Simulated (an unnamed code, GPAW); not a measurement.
# Geometry or basis: what sets the conductance of naphthalene-2,7-dithiol between two Ag chains

Aim: the conductance of naphthalene-2,7-dithiol between two Ag chains after relaxation, and whether geometry, basis or functional moves it most.

Method: unnamed-code plane waves; relaxation of the junction with the lead ends held; PAW set soft_1, in the first sound run; inputs show where later runs differ, in GPAW 26.7.0 and the unnamed code.

## Step 1: The structure

The cell holds 32 atoms: 14 Ag, 2 S, 6 H and 10 C. Cell: a = 18.282 Å, b = 9.725 Å, c = 42.443 Å, α = 90.0°, β = 90.0°, γ = 90.0°. Regions: left lead, 7 atoms (7 Ag); channel, 18 atoms (2 S, 6 H and 10 C); right lead, 7 atoms (7 Ag). Vacuum lies along a and b. The structure is stacked along c, and the current runs across the ab planes.

## Step 2: Relaxing the atoms

Transmission follows bond lengths closely, so the atoms between the held lead ends are relaxed first, from a slightly shaken start that lets symmetry break.

Input file input.yaml:

```yaml
crystal:
  lattice:
    - [18.282002183, 0.0, 0.0]
    - [0.0, 9.7248374214, 0.0]
    - [0.0, 0.0, 42.4431903811]
  atoms:
    - { symbol: Ag, position: [0.5, 0.5, 0.0313360044] }
    - { symbol: Ag, position: [0.5, 0.5, 0.0940080132] }
    - { symbol: Ag, position: [0.5, 0.5, 0.1566800219] }
    - { symbol: Ag, position: [0.5, 0.5, 0.2193520307] }
    - { symbol: Ag, position: [0.5, 0.5, 0.2820240395] }
    - { symbol: Ag, position: [0.5014918692, 0.5023179718, 0.344677997] }
    - { symbol: Ag, position: [0.5010707344, 0.4979918831, 0.4060749221] }
    - { symbol: S, position: [0.6031225305, 0.3361925931, 0.4045708173] }
    - { symbol: H, position: [0.753253364, 0.3325158288, 0.4208997031] }
    - { symbol: C, position: [0.6504479235, 0.3365660136, 0.4422213782] }
    - { symbol: C, position: [0.7253117853, 0.3342972933, 0.4428027758] }
    - { symbol: H, position: [0.8211362207, 0.3308745213, 0.4715778269] }
    - { symbol: H, position: [0.5501873346, 0.3345607282, 0.4705686297] }
    - { symbol: C, position: [0.6093216801, 0.3341039725, 0.4715710371] }
    - { symbol: C, position: [0.764731223, 0.3367035235, 0.4707919837] }
    - { symbol: C, position: [0.7297384467, 0.337878577, 0.5006667306] }
    - { symbol: C, position: [0.6469360085, 0.3345656408, 0.500430527] }
    - { symbol: C, position: [0.7598774643, 0.3326402344, 0.5290988408] }
    - { symbol: C, position: [0.6141895333, 0.3365029594, 0.5281610874] }
    - { symbol: H, position: [0.5487144345, 0.3372169662, 0.5284331442] }
    - { symbol: H, position: [0.8216641405, 0.3406557577, 0.5293716164] }
    - { symbol: C, position: [0.7239598735, 0.3325687757, 0.5582615956] }
    - { symbol: C, position: [0.6504343499, 0.3335355907, 0.5564721452] }
    - { symbol: H, position: [0.7547925909, 0.338673822, 0.5796640811] }
    - { symbol: S, position: [0.5983757487, 0.3357564463, 0.5945118318] }
    - { symbol: Ag, position: [0.4999495627, 0.5005106805, 0.5926329919] }
    - { symbol: Ag, position: [0.4991730741, 0.4979533045, 0.6543363144] }
    - { symbol: Ag, position: [0.5, 0.5, 0.7179759605] }
    - { symbol: Ag, position: [0.5, 0.5, 0.7806479693] }
    - { symbol: Ag, position: [0.5, 0.5, 0.8433199781] }
    - { symbol: Ag, position: [0.5, 0.5, 0.9059919868] }
    - { symbol: Ag, position: [0.5, 0.5, 0.9686639956] }
kpoints:
  mp_grid: { grid: [1, 1, 2] }
hamiltonian:
  xc: pbe
  pseudopotentials: { kind: paw, paw: { folder: soft_1 } }
scf:
  occupations: { method: fermi_dirac, width: 0.1 }
relax:
  f_tol: 0.03
  max_steps: 80
  constraints: [{ sites: [0, 1, 2, 3, 4, 27, 28, 29, 30, 31] }]
```

Started as:

```bash
dft run input.yaml --threads 4 --pin off --max-ram 8192MiB --backend cpu --events-out ev --progress --plain --runs-dir out
```

Numbers of over 12 decimals in the logs are rounded to 6 here.

What it wrote:

```text
Engine: dft, aarch64-unknown-linux-gnu
Pseudopotentials: kind: paw
Pseudopotential: Ag, paw, valence charge 19, recommended cutoff 420 eV (normal), soft_1/Ag.paw
Pseudopotential: S, paw, valence charge 6, recommended cutoff 420 eV (normal), soft_1/S.paw
Pseudopotential: H, paw, valence charge 1, recommended cutoff 420 eV (normal), soft_1/H.paw
Pseudopotential: C, paw, valence charge 4, recommended cutoff 420 eV (normal), soft_1/C.paw
Functional definition: PBE
  parameter kappa = 0.804
  parameter beta = 0.066725
  exchange = pbe_x(kappa = kappa, mu = beta*pi^2/3)
  correlation = pbe_c(beta = beta)
Crystal: 32 atoms, lattice volume = 7545.954 Å³
Basis set: ecut = 420 eV, 147513 PW (Γ), exchange–correlation on 250×144×576 points (8 copies of the dense FFT grid, shifted against one another)
Bands: 195, of which v1, the nominal top of the filled ones, is band 162 counted from 1 (161 counted from 0)
Symmetry: 1 space group operations
Space group: P1 (ITA 1), of the structure as read, at distance tolerance 2.0e-4 Å
k-points: 2
Non-local potential: Ag, projectors of the file, l = 0: 3, l = 1: 2, l = 2: 2, l = 3: 1
Non-local potential: S, projectors of the file, l = 0: 2, l = 1: 2, l = 2: 1
Non-local potential: H, projectors of the file, l = 0: 2, l = 1: 1
Non-local potential: C, projectors of the file, l = 0: 2, l = 1: 2, l = 2: 1
PAW form: soft (Blöchl's): semilocal exchange-correlation on the pseudo side does not see the compensation charge
PAW one-centre angular grid: Ag, 590 points (default); XC on 64 Gauss nodes
PAW one-centre angular grid: S, 110 points (default); XC on 64 Gauss nodes
PAW one-centre angular grid: H, 110 points (default); XC on 64 Gauss nodes
PAW one-centre angular grid: C, 110 points (default); XC on 64 Gauss nodes
Initial density: superposition of atomic densities (neutral atoms: chi_scale 0, normalization atom)
Initial wavefunctions: pseudopotential atomic-orbital guess
Functional: x = pbe(κ = 0.804, μ = 0.219515), c = pbe(β = 0.066725)
SCF iter   1: F=—  HF=-110672.663391 eV  |F-HF|=—  |Δ(HF+E_count)|=         —  Δρ=2.15e-2  dr2=9.69e1  ethr=3.10e-3  ⟨swp⟩=17.0  Hψ=3373  notcnv=0  defer=19
preconditioner: auto → LDOS  [metal: Δε(μ)=0.074 eV  Ē_g=6.911 eV  σ=0.100 eV  W_gap=0.18  n_scr=540 (ndim 8)  ℏωp=6.0 eV  f_vac=0.847  D(μ)=10.82/eV (n_scr^D=16)  β→1.0]
SCF iter   2: F=—  HF=-110663.654058 eV  |F-HF|=—  |Δ(HF+E_count)|=    9.01e0  Δρ=1.88e-2  dr2=2.88e1  ethr=3.10e-3  ⟨swp⟩=10.0  Hψ=1602  notcnv=0  defer=27
SCF iter   3: F=—  HF=-110657.348947 eV  |F-HF|=—  |Δ(HF+E_count)|=    6.31e0  Δρ=6.74e-3  dr2=4.74e0  ethr=3.10e-3  ⟨swp⟩=5.0  Hψ=1263  notcnv=0  defer=32
SCF iter   4: F=—  HF=-110656.240267 eV  |F-HF|=—  |Δ(HF+E_count)|=    1.11e0  Δρ=1.99e-3  dr2=5.55e-1  ethr=1.46e-3  ⟨swp⟩=4.0  Hψ=1082  notcnv=0  defer=32
SCF iter   5: F=—  HF=-110656.133037 eV  |F-HF|=—  |Δ(HF+E_count)|=   1.07e-1  Δρ=6.41e-4  dr2=4.63e-2  ethr=1.71e-4  ⟨swp⟩=3.0  Hψ=1028  notcnv=0  defer=32
SCF iter   6: F=—  HF=-110656.132681 eV  |F-HF|=—  |Δ(HF+E_count)|=   3.56e-4  Δρ=2.04e-4  dr2=3.82e-3  ethr=1.43e-5  ⟨swp⟩=2.0  Hψ=1001  notcnv=0  defer=32
SCF iter   7: F=—  HF=-110656.134441 eV  |F-HF|=—  |Δ(HF+E_count)|=   1.76e-3  Δρ=6.86e-5  dr2=5.45e-4  ethr=1.18e-6  ⟨swp⟩=2.0  Hψ=930  notcnv=0  defer=32
SCF iter   8: F=—  HF=-110656.134809 eV  |F-HF|=—  |Δ(HF+E_count)|=   3.67e-4  Δρ=2.84e-5  dr2=1.34e-4  ethr=1.68e-7  ⟨swp⟩=2.0  Hψ=932  notcnv=0  defer=32
SCF iter   9: F=-110656.134853 eV  HF=-110656.134854 eV  |F-HF|=1.21e-6  |Δ(HF+E_count)|=   4.54e-5  Δρ=1.31e-5  dr2=2.07e-5  ethr=6.94e-9  ⟨swp⟩=4.0  Hψ=2276  notcnv=0
SCF 1 converged in 9 iterations: F = -110656.134853 eV  dr2 = 2.07e-5
  greatest PAW one-centre occupation: 1.001 electrons in one spin orbital (limit 2), on the Ag atom at site 25 (counted from 0), in its partial waves of l = 0
relax step   1: F+E_penalty+E_count = -110656.13485300 eV  Δ(F+E_penalty+E_count) = +0.000e0 eV  max|allowed force component| = 5.273e0 eV/Å  Δτ_max = 0.0000 Å  (9 SCF iters, dr2 threshold 2.25e-5 eV, accepted)
Initial density: handed on by an earlier stage of this run
Initial wavefunctions: those handed on with the density
iter 1 solved again at ethr=2.46e-4 eV; its pass at ethr=3.10e-3 eV (dr2=7.97e-1 eV) is discarded
SCF iter   1: F=—  HF=-110657.341202 eV  |F-HF|=—  |Δ(HF+E_count)|=         —  Δρ=3.41e-3  dr2=6.85e-1  ethr=2.46e-4  ⟨swp⟩=2.0  Hψ=2958  notcnv=0  defer=32
preconditioner: auto → LDOS  [insulator: Δε(μ)=0.312 eV  Ē_g=7.286 eV  σ=0.100 eV  W_gap=0.65  n_scr=540 (ndim 8)  ℏωp=6.2 eV  f_vac=0.860  D(μ)=6.15/eV (n_scr^D=10)  ε∞_Penn≈1.7  β→1.0]
SCF iter   2: F=—  HF=-110657.288129 eV  |F-HF|=—  |Δ(HF+E_count)|=   5.31e-2  Δρ=1.63e-3  dr2=3.31e-1  ethr=2.11e-4  ⟨swp⟩=3.0  Hψ=1176  notcnv=0  defer=32
SCF iter   3: F=—  HF=-110657.195955 eV  |F-HF|=—  |Δ(HF+E_count)|=   9.22e-2  Δρ=6.07e-4  dr2=4.97e-2  ethr=1.02e-4  ⟨swp⟩=3.0  Hψ=1224  notcnv=0  defer=32
SCF iter   4: F=—  HF=-110657.183970 eV  |F-HF|=—  |Δ(HF+E_count)|=   1.20e-2  Δρ=1.24e-4  dr2=1.46e-3  ethr=1.53e-5  ⟨swp⟩=3.0  Hψ=993  notcnv=0  defer=32
SCF iter   5: F=—  HF=-110657.183859 eV  |F-HF|=—  |Δ(HF+E_count)|=   1.12e-4  Δρ=2.90e-5  dr2=6.91e-5  ethr=4.52e-7  ⟨swp⟩=3.0  Hψ=932  notcnv=0  defer=32
SCF iter   6: F=-110657.183965 eV  HF=-110657.183947 eV  |F-HF|=1.75e-5  |Δ(HF+E_count)|=   8.86e-5  Δρ=1.11e-5  dr2=1.29e-5  ethr=2.13e-8  ⟨swp⟩=5.0  Hψ=1638  notcnv=0
SCF 2 converged in 6 iterations: F = -110657.183965 eV  dr2 = 1.29e-5
relax step   2: F+E_penalty+E_count = -110657.18396490 eV  Δ(F+E_penalty+E_count) = -1.049e0 eV  max|allowed force component| = 2.335e0 eV/Å  Δτ_max = 0.1933 Å  (6 SCF iters, dr2 threshold 1.00e-4 eV, accepted)
SCF iter   1: F=—  HF=-110657.548693 eV  |F-HF|=—  |Δ(HF+E_count)|=         —  Δρ=2.14e-3  dr2=2.48e-1  ethr=1.05e-3  ⟨swp⟩=5.0  Hψ=2030  notcnv=0  defer=31
preconditioner: auto → LDOS  [insulator: Δε(μ)=0.312 eV  Ē_g=7.290 eV  σ=0.100 eV  W_gap=0.65  n_scr=540 (ndim 8)  ℏωp=6.2 eV  f_vac=0.860  D(μ)=6.05/eV (n_scr^D=10)  ε∞_Penn≈1.7  β→1.0]
SCF iter   2: F=—  HF=-110657.520643 eV  |F-HF|=—  |Δ(HF+E_count)|=   2.80e-2  Δρ=1.01e-3  dr2=1.22e-1  ethr=7.64e-5  ⟨swp⟩=3.0  Hψ=1245  notcnv=0  defer=32
SCF iter   3: F=—  HF=-110657.481292 eV  |F-HF|=—  |Δ(HF+E_count)|=   3.94e-2  Δρ=2.47e-4  dr2=7.30e-3  ethr=3.77e-5  ⟨swp⟩=3.0  Hψ=1013  notcnv=0  defer=32
SCF iter   4: F=—  HF=-110657.479722 eV  |F-HF|=—  |Δ(HF+E_count)|=   1.57e-3  Δρ=9.25e-5  dr2=1.00e-3  ethr=2.25e-6  ⟨swp⟩=3.0  Hψ=1055  notcnv=0  defer=32
[...]
relax step  48: F+E_penalty+E_count = -110658.80866535 eV  Δ(F+E_penalty+E_count) = -1.226e-3 eV  max|allowed force component| = 3.774e-2 eV/Å  Δτ_max = 0.0817 Å  (9 SCF iters, dr2 threshold 1.29e-6 eV, accepted)
relax step  49: F+E_penalty+E_count = -110658.81044422 eV  Δ(F+E_penalty+E_count) = -1.779e-3 eV  max|allowed force component| = 3.091e-2 eV/Å  Δτ_max = 0.0691 Å  (9 SCF iters, dr2 threshold 1.08e-6 eV, accepted)
relax step  50: F+E_penalty+E_count = -110658.81305159 eV  Δ(F+E_penalty+E_count) = -2.607e-3 eV  max|allowed force component| = 4.060e-2 eV/Å  Δτ_max = 0.1671 Å  (12 SCF iters, accepted)
relax step  51: F+E_penalty+E_count = -110658.81384315 eV  Δ(F+E_penalty+E_count) = -7.916e-4 eV  max|allowed force component| = 2.394e-2 eV/Å  Δτ_max = 0.0646 Å  (9 SCF iters, dr2 threshold 1.11e-6 eV, accepted)
relax step  52: F+E_penalty+E_count = -110658.81384352 eV  Δ(F+E_penalty+E_count) = -3.648e-7 eV  max|allowed force component| = 2.393e-2 eV/Å  Δτ_max = 0.0000 Å  (4 SCF iters, accepted)
SCF iter   1: F=—  HF=-110658.834458 eV  |F-HF|=—  |Δ(HF+E_count)|=         —  Δρ=1.33e-3  dr2=7.48e-2  ethr=2.24e-4  ⟨swp⟩=3.0  Hψ=1499  notcnv=0  defer=32
preconditioner: auto → LDOS  [metal: Δε(μ)=0.167 eV  Ē_g=7.322 eV  σ=0.100 eV  W_gap=0.39  n_scr=540 (ndim 8)  ℏωp=6.2 eV  f_vac=0.862  D(μ)=10.99/eV (n_scr^D=16)  β→1.0]
SCF iter   2: F=—  HF=-110658.819636 eV  |F-HF|=—  |Δ(HF+E_count)|=   1.48e-2  Δρ=4.48e-4  dr2=2.13e-2  ethr=2.31e-5  ⟨swp⟩=3.0  Hψ=1047  notcnv=0  defer=32
SCF iter   3: F=—  HF=-110658.814199 eV  |F-HF|=—  |Δ(HF+E_count)|=   5.44e-3  Δρ=7.90e-5  dr2=5.74e-4  ethr=6.58e-6  ⟨swp⟩=3.0  Hψ=946  notcnv=0  defer=32
SCF iter   4: F=—  HF=-110658.814140 eV  |F-HF|=—  |Δ(HF+E_count)|=   5.96e-5  Δρ=3.32e-5  dr2=1.26e-4  ethr=1.77e-7  ⟨swp⟩=3.0  Hψ=1174  notcnv=0  defer=32
SCF iter   5: F=—  HF=-110658.814141 eV  |F-HF|=—  |Δ(HF+E_count)|=   9.85e-7  Δρ=1.10e-5  dr2=1.50e-5  ethr=3.88e-8  ⟨swp⟩=2.0  Hψ=1008  notcnv=0  defer=32
SCF iter   6: F=—  HF=-110658.814122 eV  |F-HF|=—  |Δ(HF+E_count)|=   1.88e-5  Δρ=7.54e-6  dr2=7.74e-6  ethr=4.64e-9  ⟨swp⟩=2.0  Hψ=1004  notcnv=0  defer=32
SCF iter   7: F=—  HF=-110658.814126 eV  |F-HF|=—  |Δ(HF+E_count)|=   4.68e-6  Δρ=4.09e-6  dr2=2.77e-6  ethr=2.39e-9  ⟨swp⟩=2.0  Hψ=1000  notcnv=0  defer=32
SCF iter   8: F=—  HF=-110658.814128 eV  |F-HF|=—  |Δ(HF+E_count)|=   1.89e-6  Δρ=2.12e-6  dr2=8.03e-7  ethr=8.54e-10  ⟨swp⟩=2.0  Hψ=896  notcnv=0  defer=32
SCF iter   9: F=—  HF=-110658.814129 eV  |F-HF|=—  |Δ(HF+E_count)|=   6.03e-7  Δρ=1.22e-6  dr2=2.44e-7  ethr=2.48e-10  ⟨swp⟩=2.0  Hψ=904  notcnv=0  defer=32
SCF iter  10: F=-110658.814129 eV  HF=-110658.814129 eV  |F-HF|=1.11e-7  |Δ(HF+E_count)|=   1.59e-7  Δρ=7.21e-7  dr2=6.58e-8  ethr=3.09e-11  ⟨swp⟩=5.0  Hψ=1734  notcnv=0
SCF 53 converged in 10 iterations: F = -110658.814129 eV  dr2 = 6.58e-8
relax step  53: F+E_penalty+E_count = -110658.81412924 eV  Δ(F+E_penalty+E_count) = -2.857e-4 eV  max|allowed force component| = 1.765e-2 eV/Å  Δτ_max = 0.0433 Å  (10 SCF iters, accepted)
SCF converged after 10 iterations
Free energy (F): -110658.814129 eV
Harris-Foulkes:  -110658.814129 eV  (|F-HF|=1.11e-7)
Internal energy: -110658.466519 eV  (E = F + TS)
E sigma→0 (E₀):  -110658.640324 eV
Entropy (-TS):   -0.347610 eV (-10.863 meV/atom)
Fermi energy:    -3.991049 eV
--- Per-component energies (eV) ---
  E_band       = -9232.805921
  E_kinetic    = 7735.275100
  E_local      = -138583.099948  (includes V_loc(G=0)·N_el)
  E_nonlocal   = 772.193128
  E_hartree    = 65801.954621
  E_xc         = -2894.100289
  E_vxc        = -3581.938179  (∫ρ·V_xc dr)
  E_paw        = -57638.388244  (= ΣΔE_a)
  E_vpaw       = -7179.153501  (= ΣTr[D̂ρ^β])
  E_aug_tail   = -0.000988  (compensation charges beyond the density's cutoff)
  E_ewald      = 14147.700101
  E_smearing   = -0.347610  (= −TS)
  E_closure    = -0.000000  (closes the sum)
  Σ components = -110658.814129   (vs F -110658.814129, Δ=0.00e0)
--- Forces (eV/Å), atoms counted from 1 ---
  atom   1  Ag     0.00076475     0.00020630     0.01747904
  atom   2  Ag    -0.00007202    -0.00002553    -0.02289783
  atom   3  Ag    -0.01961741    -0.00531616     0.04155477
  atom   4  Ag     0.02945856     0.00801393    -0.06419582
  atom   5  Ag    -0.00879892    -0.00083189     0.31583406
  atom   6  Ag    -0.00932856    -0.00158264    -0.00175761
  atom   7  Ag     0.00116122    -0.00078592    -0.00512211
  atom   8  S      0.00275839     0.00117138    -0.00250328
  atom   9  H      0.00164306     0.00089483     0.00121517
  atom  10  C      0.00868900     0.00024690     0.00270390
  atom  11  C     -0.00337794    -0.00157954     0.00111930
  atom  12  H     -0.00250644    -0.00049898    -0.00106653
  atom  13  H      0.00402108    -0.00022326    -0.00130731
  atom  14  C     -0.00297635     0.00076731     0.00133633
  atom  15  C      0.00033630     0.00151220     0.00308245
  atom  16  C     -0.00104414    -0.00005936     0.00096243
  atom  17  C      0.00361416     0.00136055    -0.00064910
  atom  18  C     -0.00311659    -0.00107229    -0.00313222
  atom  19  C     -0.00447052     0.00212230    -0.00095182
  atom  20  H      0.00381839    -0.00090859    -0.00155960
  atom  21  H     -0.00324626     0.00027800     0.00016746
  atom  22  C     -0.00702556    -0.00365247     0.00359144
  atom  23  C      0.01220164    -0.00128917     0.00404508
  atom  24  H     -0.00344346     0.00016486    -0.00192950
  atom  25  S     -0.00506761    -0.00264338     0.00309570
  atom  26  Ag    -0.00156366     0.01279809    -0.01765103
  atom  27  Ag     0.01196313    -0.00745301    -0.00098361
  atom  28  Ag    -0.00447024    -0.00332057    -0.34942101
  atom  29  Ag     0.01992064    -0.00705730     0.12939146
  atom  30  Ag    -0.02150986     0.00926817    -0.06277925
  atom  31  Ag     0.00034857    -0.00017741     0.03299206
  atom  32  Ag     0.00087606    -0.00033778    -0.02070617
  max |Σ_I F_I| component: 6.06e-5 eV/Å
--- Relaxed structure (53 steps of the walk, 53 accepted, 0 SCFs on fresh bases) ---
  F+E_penalty+E_count = -110658.81412924 eV   max|allowed force component| = 1.765e-2 eV/Å
  atoms:
    - { symbol: Ag, position: [0.5, 0.5, 0.0313360044] }
    - { symbol: Ag, position: [0.5, 0.5, 0.0940080132] }
    - { symbol: Ag, position: [0.5, 0.5, 0.156680] }
    - { symbol: Ag, position: [0.5, 0.5, 0.2193520307] }
    - { symbol: Ag, position: [0.5, 0.5, 0.2820240395] }
    - { symbol: Ag, position: [0.602736, 0.551604, 0.324048] }
    - { symbol: Ag, position: [0.500984, 0.501177, 0.367487] }
    - { symbol: S, position: [0.433021, 0.462953, 0.414965] }
    - { symbol: H, position: [0.585176, 0.555858, 0.427723] }
    - { symbol: C, position: [0.482914, 0.493444, 0.449461] }
    - { symbol: C, position: [0.557086, 0.538670, 0.450043] }
    - { symbol: H, position: [0.649672, 0.595168, 0.478069] }
    - { symbol: H, position: [0.390529, 0.437256, 0.478382] }
    - { symbol: C, position: [0.447310, 0.471853, 0.478369] }
    - { symbol: C, position: [0.592862, 0.560488, 0.478200] }
    - { symbol: C, position: [0.557771, 0.539194, 0.507597] }
    - { symbol: C, position: [0.483042, 0.493736, 0.507608] }
    - { symbol: C, position: [0.592905, 0.560557, 0.536976] }
    - { symbol: C, position: [0.447392, 0.471778, 0.536874] }
    - { symbol: H, position: [0.390658, 0.436920, 0.536902] }
    - { symbol: H, position: [0.649725, 0.595192, 0.537085] }
    - { symbol: C, position: [0.557147, 0.538884, 0.565155] }
    - { symbol: C, position: [0.482993, 0.493577, 0.565754] }
    - { symbol: H, position: [0.585305, 0.556367, 0.587449] }
    - { symbol: S, position: [0.432782, 0.464109, 0.600263] }
    - { symbol: Ag, position: [0.502684, 0.475181, 0.648060] }
    - { symbol: Ag, position: [0.614596, 0.412944, 0.685966] }
    - { symbol: Ag, position: [0.5, 0.5, 0.7179759605] }
    - { symbol: Ag, position: [0.5, 0.5, 0.780648] }
    - { symbol: Ag, position: [0.5, 0.5, 0.843320] }
    - { symbol: Ag, position: [0.5, 0.5, 0.905992] }
    - { symbol: Ag, position: [0.5, 0.5, 0.968664] }
```

Elapsed: 61 min, on 4 threads of Arm Neoverse V1, shared host; peak memory 7 GiB; 3.9 h of CPU time.

The steps of the relaxation (22 of 53):

```
step  energy less that of the first step (eV)  largest force component (eV/Å)
   1                                   0.0000                          5.2733
   3                                  -1.3447                          0.5587
   6                                  -1.5604                          0.1019
   8                                  -1.6681                          0.0624
  11                                  -1.7689                          0.1932
  13                                  -1.8284                          0.1818
  16                                  -1.9139                          0.1619
  18                                  -1.9648                          0.1958
  21                                  -2.0473                          0.1589
  23                                  -2.1054                          0.0496
  26                                  -2.1997                          0.1647
  28                                  -2.2675                          0.0829
  31                                  -2.3673                          0.2001
  33                                  -2.4401                          0.1864
  36                                  -2.5217                          0.1368
  38                                  -2.5622                          0.1327
  41                                  -2.6081                          0.1466
  43                                  -2.6425                          0.0323
  46                                  -2.6696                          0.0419
  48                                  -2.6738                          0.0377
  51                                  -2.6790                          0.0239
  53                                  -2.6793                          0.0177
```

The atoms that moved most (Å):

```
atom      dx     dy     dz  length
 H12  -3.135  2.570  0.276   4.063
 H21  -3.143  2.475  0.327   4.014
 C15  -3.142  2.176  0.314   3.835
 C18  -3.053  2.216  0.334   3.787
  H9  -3.073  2.172  0.290   3.774
 H24  -3.099  2.117  0.330   3.767
 C16  -3.144  1.958  0.294   3.715
 C11  -3.075  1.987  0.307   3.675
```

Numbers from this step:

```
free energy         : -110658.8141 eV
smearing term TS    : 0.3476 eV
symmetry operations : 1
```

The relaxation lowered the energy of the cell by 2.68 eV.

[end of part 1 of 4]

[Logs are printed without paths, hosts, clocks, repeated set-up lines and the standing remarks that a program may print on its own settings, such as how far it seeks lower states.]

[Hosts, paths, dates, database ids (printed as entryN), source tags and the programs' standing remarks are cut or masked in the printed files.]
